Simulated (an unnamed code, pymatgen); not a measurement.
## An unknown phase: cell and symmetry from its lines

A single-phase powder gives the lines below with neutrons of λ = 1.594 Å. It contains Mo, Y and Si. Its calculated density is 6.52 g/cm³.

Simulated with pymatgen: kinematic powder neutron diffraction, constant wavelength, bound coherent scattering lengths of natural elements, Lorentz factor 1/(sin² θ cos θ), nuclear scattering alone; no thermal factor. Listed are lines of intensity 1 or more between 5° and 90°.

```
2θ (°)      I
16.491    3.3
33.336   10.9
34.393   28.3
37.407  100.0
47.860   53.1
47.860   21.1
48.650   29.8
50.964    1.6
50.965    3.2
59.575   16.1
60.256   21.7
62.272   20.6
65.553    4.5
70.008   29.6
70.010   11.8
70.634   33.8
72.498    7.7
79.784   10.9
80.382    7.4
82.170   59.8
85.136    6.5
89.265   18.1
89.266   36.3
89.854   13.1
```

Q: What are the crystal system, the lattice parameters and the possible space groups?

A cell with tetragonal axes accounts for every line: 1/d² = (h² + k²)/a² + l²/c². Least squares over the listed lines gives 1/a² = 0.064753 and 1/c² = 0.008095 Å⁻².

```
2θ (°)  1/d² obs  hkl  1/d² calc
16.491   0.03238  002    0.03238
33.336   0.12951  004    0.12951
34.393   0.13761  103    0.13760
37.407   0.16188  112    0.16188
47.860   0.25901  200    0.25901
47.860   0.25901  114    0.25902
48.650   0.26711  105    0.26712
50.964   0.29139  202    0.29139
50.965   0.29140  006    0.29140
59.575   0.38853  204    0.38852
60.256   0.39662  213    0.39662
62.272   0.42091  116    0.42091
65.553   0.46138  107    0.46138
70.008   0.51803  220    0.51802
70.010   0.51805  008    0.51805
70.634   0.52612  215    0.52613
72.498   0.55042  206    0.55041
79.784   0.64754  224    0.64754
```

(The table shows the first 18 lines; the rest index alike.) Cell: a = 3.9298 Å, c = 11.1149 Å; volume 171.6 Å³.

All indices obey h+k+l=2n, so the lattice is body-centred (I). The space group sets no further condition on zones or rows. Absences alone leave I4, I-4, I4/m, I422, I4mm, I-4m2, I-42m and I4/mmm; intensities must choose among them.

The cell's mass is ρV/1.6605 = 674 u, which 2 × YSi2Mo2 (336.96 u each) matches.

The structure behind the pattern is YSi2Mo2 in I4/mmm (no. 139):

| site | atom | x | y | z |
| --- | --- | --- | --- | --- |
| 4d | Mo | 1/2 | 0 | 1/4 |
| 2a | Y | 0 | 0 | 0 |
| 4e | Si | 1/2 | 1/2 | 0.1071 |

The structure is made up (other elements in a known structure type) and was relaxed with DFT (PBEsol) in that symmetry; it need not be stable.

What the underlying runs cost (YSi2Mo2), all on 4 threads of Arm Neoverse V2, shared host:

| program | run | level | atoms | k-mesh | cutoff | wall time |
| --- | --- | --- | --- | --- | --- | --- |
| pymatgen | neutron powder pattern | – | – | – | – | 0.96 s |
| unnamed code | cell relaxation | PBEsol | 5 | 9×9×9 | 420 eV | 16 s |

[Logs are printed without paths, hosts, clocks, repeated set-up lines and the standing remarks that a program may print on its own settings, such as how far it seeks lower states.]

[A formula made up here can match a known compound.]
